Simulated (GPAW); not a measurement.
Computed results, one entry a study.

### STM contrast on a 7-layer slab of Rh(111)

The cell holds 7 atoms: 7 Rh. Cell: a = 2.687 Å, b = 2.687 Å, c = 29.164 Å, α = 90.0°, β = 90.0°, γ = 60.0°. Vacuum lies along c.

```
method                              : GPAW, PAW setups; slab in vacuum (and 1 further level or step)
program                             : GPAW 26.7.0
settings of one run                 : mode pw, cutoff 400 eV, PBE, k mesh (13, 13), fermi-dirac smearing, smearing width 0.1 eV, nbands 160, dipole on, probe 5.8 Å, height 4 Å, STM (-1.5, 2) V
cost                                : 2 runs, 48 min in all on 1 thread of Intel Xeon Platinum 8488C (Sapphire Rapids), shared host (the runs of this entry)
notes                               : The images are of Tersoff-Hamann type: an s-wave tip, no tip-sample forces, heights closer than in a microscope. The in-plane lattice was kept as typed, which isn’t the functional’s own and leaves some strain; spin-orbit coupling and temperature are left out.
work function, upper and lower face : 5.154 and 5.147 eV
dipole along the normal             : -5.5e-4 e Å, near the numerical noise
corrugation at -1.5 V               : 0.0289 Å
corrugation at 2 V                  : 0.0297 Å as printed, 0.020 Å or less without short-wave noise
```

At 2 V GPAW's map carries short-wave noise, which can't be real at this height: without waves under 1.5 Å it spans 0.020 Å against 0.030 Å printed. The reading below uses the filtered value, which may still be too high. In GPAW's constant-current maps the tip height varies by under 0.05 Å at every bias shown (0.029 Å at most), which is near the numerical ripple of the maps: an s-wave tip would see an almost flat surface. Negative sample bias images filled states, positive bias empty ones.

**STM contrast on a 8-layer slab of W(100)**

The cell holds 8 atoms: 8 W. Its edges and angles: a = 3.160 Å, b = 3.160 Å, c = 29.060 Å, α = 90.0°, β = 90.0°, γ = 90.0°. Vacuum lies along c.

```
method                              : GPAW, PAW setups; slab in vacuum (and 1 further level or step)
program                             : GPAW 26.7.0
settings of one run                 : mode pw, cutoff 400 eV, PBE, k mesh (10, 10), fermi-dirac smearing, smearing width 0.1 eV, nbands 160, dipole on, probe 6.8 Å, height 3.5 Å, STM (-2, -1, 1.5) V
cost                                : 3 runs, 42 min in all on 1 thread of Intel Xeon Platinum 8488C (Sapphire Rapids), shared host (the runs of this entry)
notes                               : The images are of Tersoff-Hamann type: an s-wave tip, no tip-sample forces, heights closer than in a microscope. The in-plane lattice was kept as typed, which isn’t the functional’s own and leaves some strain; spin-orbit coupling and temperature are left out.
work function, upper and lower face : 4.120 and 4.204 eV
dipole along the normal             : 0.00491 e Å
corrugation at -2 V                 : 0.0177 Å
corrugation at -1 V                 : 0.0301 Å
corrugation at 1.5 V                : 0.194 Å
```

The corrugation at constant current is largest at 1.5 V, where the tip height varies by 0.19 Å over the cell. Negative sample bias images filled states, positive bias empty ones. The two faces differ by 0.085 eV, the step that the slab's dipole makes (e p/(ε0 A) gives 0.089 eV), so the dipole layer is needed. The lowest atoms were held at bulk positions, which alone makes the faces unlike.

[Logs are printed without paths, hosts, clocks, repeated set-up lines and the standing remarks that a program may print on its own settings, such as how far it seeks lower states.]

[Hosts, paths, dates, database ids (printed as entryN), source tags and the programs' standing remarks are cut or masked in the printed files.]
